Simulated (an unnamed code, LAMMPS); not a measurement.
# Amorphous carbon (111 atoms): cheaper and dearer calculations compared, part 3 of 3

Aim: see how far forces, energy and pressure of amorphous carbon (111 atoms) move when the settings change, and what each change costs. A setting counts as converged where the r.m.s. difference of forces stays under 1 % of the r.m.s. force.

unnamed code; Kohn-Sham DFT, PBE, PAW (set soft_2), plane waves.

The cell: 111 C. The quench rate of 200 K/ps is many orders above laboratory rates. The network of bonds at the start is that of the classical potential that made the cell.

So far. Step 8 (Dispersion D3(BJ)): Forces differ from the reference by 57 meV/Å r.m.s., 3.5 % of their size; the pressure by -1.7 GPa. Step 9 (Functional r2SCAN (500 eV)): Forces differ from the reference by 98 meV/Å r.m.s., 5.9 % of their size; the pressure by -3.6 GPa. It took 3.2 min and 13 cycles; the reference's time can't be set against it, since the two runs asked for unlike analyses.

## 11. What the reference run shows

The comparisons rest on this run, so its electronic structure is set out here.

Neighbours are counted within 1.85 Å (C-C).

Length of the force by element and coordination:

```csv
element,coordination,atoms,mean length of the force (eV/Å),spread,least,most
C,all,111,2.67,1.01,0.567,5.66
C,2,3,3.39,0.330,2.99,3.79
C,3,92,2.65,1.02,0.567,5.66
C,4,16,2.66,0.976,0.706,4.50
```

The mean of these charges, 0.030 e, is only the charge that the projection spills.

Löwdin charges by element and coordination (they lack the spilled electrons, 0.030 e an atom on average):

```
element  coordination  atoms  mean charge (e)  spread    least    most
      C           all    111           0.0297  0.0288   -0.110  0.0779
      C             2      3          -0.0477  0.0553   -0.110  0.0246
      C             3     92           0.0281  0.0244  -0.0434  0.0779
      C             4     16            0.053  0.0071   0.0432  0.0659
```

States in the cell by windows of 1 eV, zero at the Fermi level; the larger projections on atomic orbitals stand beside the total:

```
from (eV)  to (eV)  total   C p  C s
      -10       -9   22.7  17.3  5.2
       -9       -8   27.6  23.4  4.0
       -8       -7   34.3  30.8  3.2
       -7       -6   39.8  37.1  2.5
       -6       -5   38.2  36.2  1.9
       -5       -4   29.1  27.7  1.3
       -4       -3   17.7  16.7  0.9
       -3       -2   22.5  21.2  1.2
       -2       -1   25.1  23.3  1.5
       -1        0   26.0  24.0  1.7
        0        1   26.3  24.3  1.6
        1        2   21.4  19.5  1.5
        2        3   22.7  20.3  1.8
        3        4   16.9  14.8  1.6
        4        5   13.0  10.3  2.0
```

Between -20 and -10 eV lie 160 more states.

The levels nearest the highest filled one (over half full), pooled over k-points and spins:

```csv
level less the highest filled one (eV),occupation
-0.0727,1.91
-0.0695,1.89
-0.0579,1.84
-0.0521,1.80
-0.0189,1.40
0,1.05
0.0045,0.958
0.008,0.889
0.0089,0.871
0.0169,0.718
0.0175,0.707
0.0246,0.584
```

Valence density in the ac plane at fractional y = 0.466, with atoms of C within 0.2 Å of it. It is the smooth field of the valence electrons, not physical close to the nuclei.

Ten even steps from '_' (0.0 e/Å³) to '@' (1.9 e/Å³), each cell a mean:
```
__________..::====--==**%%%%++::__________....__________
______________........--++##==::______..::--::..________
______________________..--++++--::....--++##++::________
______________________..::==****++++++##%%%%##--......__
..____________________....--==**%%%%%%%%%%####++==----::
::................::::......::==##%%##++----++##%%%%**==
....::--++++==--==++++--::....::==++==::....--**%%%%**--
....::++%%%%**++**##%%++--......::--::..____..==**++--..
__..::==****++====++++==--......::----..______..::::..__
........::::::....::::::....__..--****--..______........
--::..________________________..==##@@**--..______..::--
##++::________________________..==%%@@**--..______..::++
%%++::______________________..--**@@##--..__________::**
==::..____________________..::++@@@@**::____________..--
....____........__________..==##%%%%++..______________..
______..--++++--..______..::--==++++--..________________
______::++%%%%**--......::::......::::..________________
______..==##@@%%**==--====--::..____..__________________
________..--++%%@@%%%%%%##**--....______________________
__________..::**%%@@@@%%##**++==--::..__________________
____________..==##**==----==**%%%%++::__________________
____________::++##++::..::--**%%%%**::..________________
__________..==##%%**==--==**####++--..__________________
__________..++%%%%##**##%%@@**--::..____________________
```
Columns run along a (9.8 Å), rows up along c (9.8 Å). Atoms in or near the plane, at fractional coordinates: C at (0.65, 0.53), C at (0.56, 0.11), C at (0.59, 0.40), C at (0.87, 0.73), C at (0.45, 0.99), C at (0.28, 0.03), C at (0.75, 0.84), C at (0.31, 0.19), C at (0.21, 0.29), C at (0.62, 0.78).

Electrostatic potential energy in the ac plane at fractional y = 0.466, with atoms of C within 0.2 Å of it. With pseudopotentials it is smooth inside the atoms' cores, unlike the true potential.

Ten even steps from '0' (-55 eV) to '9' (12 eV), each cell a mean:
```
9999998657840058999999999999
9999999999986578999988899999
9999999999998767899742589999
9999999999998546767610279999
9999999999999777302642577789
8999999998899987302788741268
9988767874479998767899830168
9987424751168999888999864589
9988645874578999888999998899
9999888998899999876799999999
7899999999999999720389999998
4689999999999999720389999985
4789999999999998655799999985
8899999999999984016899999998
9999999999999983005999999999
9999744799999987458999999999
9998500489999899899999999999
9999611577876789999999999999
9999877521552389999999999999
9999998500453577789999999999
9999999754788751268999999999
9999998657898840058999999999
9999996103886664579999999999
9999996103740058899999999999
```
Columns run along a (9.8 Å; values clipped at the 3rd and 97th percentile), rows up along c (9.8 Å). Atoms in or near the plane, at fractional coordinates: C at (0.65, 0.53), C at (0.56, 0.11), C at (0.59, 0.40), C at (0.87, 0.73), C at (0.45, 0.99), C at (0.28, 0.03), C at (0.75, 0.84), C at (0.31, 0.19), C at (0.21, 0.29), C at (0.62, 0.78).

Löwdin charges run from -0.11 to +0.08 e, about a mean that is the spilled charge alone. Within 0.4 eV of the Fermi level the largest share is C p (94 % of the projected weight).

## 12. Structure statistics

These statistics describe the geometry on which the runs were made.

Density 2.35 g/cm³, 8.491 Å³ an atom.

Pair distribution function in bins of 0.1 Å:

```
r (Å)  total
 1.25   0.00
 1.35   0.06
 1.45   3.62
 1.55   4.54
 1.65   0.77
 1.75   0.08
 1.85   0.04
 1.95   0.00
 2.05   0.00
 2.15   0.08
 2.25   0.21
 2.35   0.50
 2.45   1.48
 2.55   2.32
 2.65   1.70
 2.75   1.39
 2.85   0.84
 2.95   0.81
 3.05   0.80
 3.15   0.85
 3.25   0.97
 3.35   0.85
 3.45   1.06
 3.55   0.92
 3.65   0.98
 3.75   1.16
 3.85   1.23
 3.95   1.07
 4.05   1.02
 4.15   1.09
 4.25   0.80
 4.35   0.96
 4.45   0.96
 4.55   0.92
 4.65   1.01
 4.75   1.16
 4.85   0.99
```

Bonds by pair of elements; cutoffs follow the first minimum of g(r), held within bounds set by covalent radii, and pairs that aren't listed don't count as bonded:

```csv
pair A-B,cutoff (Å),bonds,mean length (Å),spread (Å),shortest (Å),B about A,A about B
C-C,1.85,173,1.52,0.07,1.38,3.12,3.12
```

How many atoms have how many bonded neighbours:

| element | mean | 2 | 3 | 4 |
| --- | --- | --- | --- | --- |
| C | 3.12 | 3 | 92 | 16 |

Rings of the network by King's shortest-path rule, up to 12 atoms, one path for each pair of neighbours; H, halogens, alkali and alkaline-earth atoms are left out, and the last column divides by all other atoms, bonded or not:

```
ring size (atoms)  rings  per network atom
                5      5             0.045
                6     18             0.162
                7     14             0.126
                8     13             0.117
                9     15             0.135
               10     19             0.171
               11      7             0.063
               12      2             0.018
```

With the cutoffs above, 83 % of C atoms have 3 bonded neighbours. Read as hybridisation, 14 % of the carbon is sp3 and 83 % sp2. Rings of 10 atoms are the most common (20 % of those counted); sizes run from 5 to 12, where the search stops.

A closer look about C44, which has 4 bonded neighbours where the commonest count for C is 3: 13 atoms, nearest first, numbered in the order of the input, with positions taken from that point.

```
atom      x      y      z  distance (Å)  bonds  Löwdin charge (e)     Fx     Fy  Fz (eV/Å)
 C44   0.00   0.00   0.00          0.00      4               0.07   1.59   1.42       0.14
 C84  -0.76  -1.30  -0.08          1.51      3               0.04   0.02  -3.02      -0.18
 C93  -0.72   1.34  -0.43          1.58      3              -0.03  -0.97   1.26       0.44
 C53   0.29   0.14   1.56          1.59      3               0.03   1.21  -1.53      -0.56
 C41   1.65  -0.06  -0.40          1.70      3              -0.01  -0.62   0.06      -3.17
 C96   1.55  -0.40   1.75          2.37      3               0.06   0.26  -0.74       2.19
 C77  -1.83  -1.58   0.97          2.60      3               0.06  -0.06   0.35      -1.47
 C18   0.08   2.65  -0.17          2.65      4               0.05   0.77   1.36       0.14
 C71  -0.30  -2.53  -0.81          2.68      3               0.03  -1.22  -0.46       0.90
 C90  -0.75   0.02   2.58          2.68      3               0.05  -1.47   3.59       0.37
 C79  -2.26   1.61  -0.23          2.79      3               0.02   1.40   0.33       1.85
 C23   2.12  -0.52  -1.76          2.80      3               0.04   0.21   2.25       1.61
 C14   2.70  -0.14   0.74          2.81      4               0.05  -3.61  -0.72      -1.52
```

The column of bonds counts only the pairs C-C within 1.85 Å; other neighbours, such as metal atoms beside each other in a compound, aren't counted, and periodic images can show an atom twice.

## 13. Outcome

* free energy per atom: -249.8898 eV/atom
* pressure: -22.06 GPa
* r.m.s. force component: 1.651 eV/Å
* wall time of the 7 DFT runs: 18 min

In words: No finished run tests a higher cutoff or a denser k-mesh on its own, so convergence there is open, and in a cell without a clear gap sampling can be the largest error. Of the numerical variants, support functions high (0.048 %) and support functions low (0.058 %) stay within 1 % of the reference; cutoff 300 eV (4.2 %) and Γ point alone (9.4 %) lie over 1 %. Among the changes of functional, dispersion, potentials or spin set against this reference, functional r2SCAN (500 eV) moves the forces most, by 98 meV/Å r.m.s. (5.9 %). At 111 atoms the fastest of the runs at a preset level, support functions low, takes roughly 1.4 times the time of plane waves (whose run also made extra analyses, so the like-for-like ratio is larger), in 14 SCF cycles against 12. Differences between support functions and plane waves include what basis error the plane-wave run still has.

20 levels are partly filled, by over 2 % (on the run's k-points): no clear gap opens at this level. Levels of broken or missing bonds inside a gap of the host would look the same. With the cutoffs above, 83 % of C atoms have 3 bonded neighbours. Read as hybridisation, 14 % of the carbon is sp3 and 83 % sp2.

Caveats: The force components of 1.7 eV/Å r.m.s. hold both thermal displacement and the mismatch between the potential that made the cell and DFT. The stress is far from hydrostatic: its diagonal is -26.2, -17.8, -22.1 GPa, compression counted positive. The pressure of -22 GPa is that of one thermal frame, in which the classical model's bond lengths enter as well as the volume, without the kinetic term.

Measured cost of this study's runs, whether or not they are used above (C, 111 atoms), on shared hosts:

| program | run | level | k-mesh | cutoff | hardware | wall time |
| --- | --- | --- | --- | --- | --- | --- |
| unnamed code | SCF and DOS | PBE | 2×2×2 | 420 eV | 4 threads of Arm Neoverse V2 | 2 min |
| unnamed code | SCF | PBE, high-accuracy support functions | 2×2×2 | 420 eV | 4 threads of Arm Neoverse V2 | 7.1 min |
| unnamed code | SCF and DOS (altered settings) | PBE | 2×2×2 | 300 eV | 4 threads of Arm Neoverse V2 | 74 s |
| unnamed code | SCF | PBE, low-accuracy support functions | 2×2×2 | 420 eV | 4 threads of Arm Neoverse V2 | 2.7 min |
| unnamed code | SCF and DOS (altered settings) | PBE | 1×1×1 | 420 eV | 4 threads of Arm Neoverse V2 | 13 s |
| unnamed code | SCF and DOS | PBE+D3(BJ) | 2×2×2 | 420 eV | 4 threads of Arm Neoverse V2 | 2 min |
| unnamed code | SCF and DOS | r2SCAN | 2×2×2 | 500 eV | 4 threads of Arm Neoverse V2 | 3.2 min |

[Logs are printed without paths, hosts, clocks, repeated set-up lines and the standing remarks that a program may print on its own settings, such as how far it seeks lower states.]

[Hosts, paths, dates, database ids (printed as entryN), source tags and the programs' standing remarks are cut or masked in the printed files.]
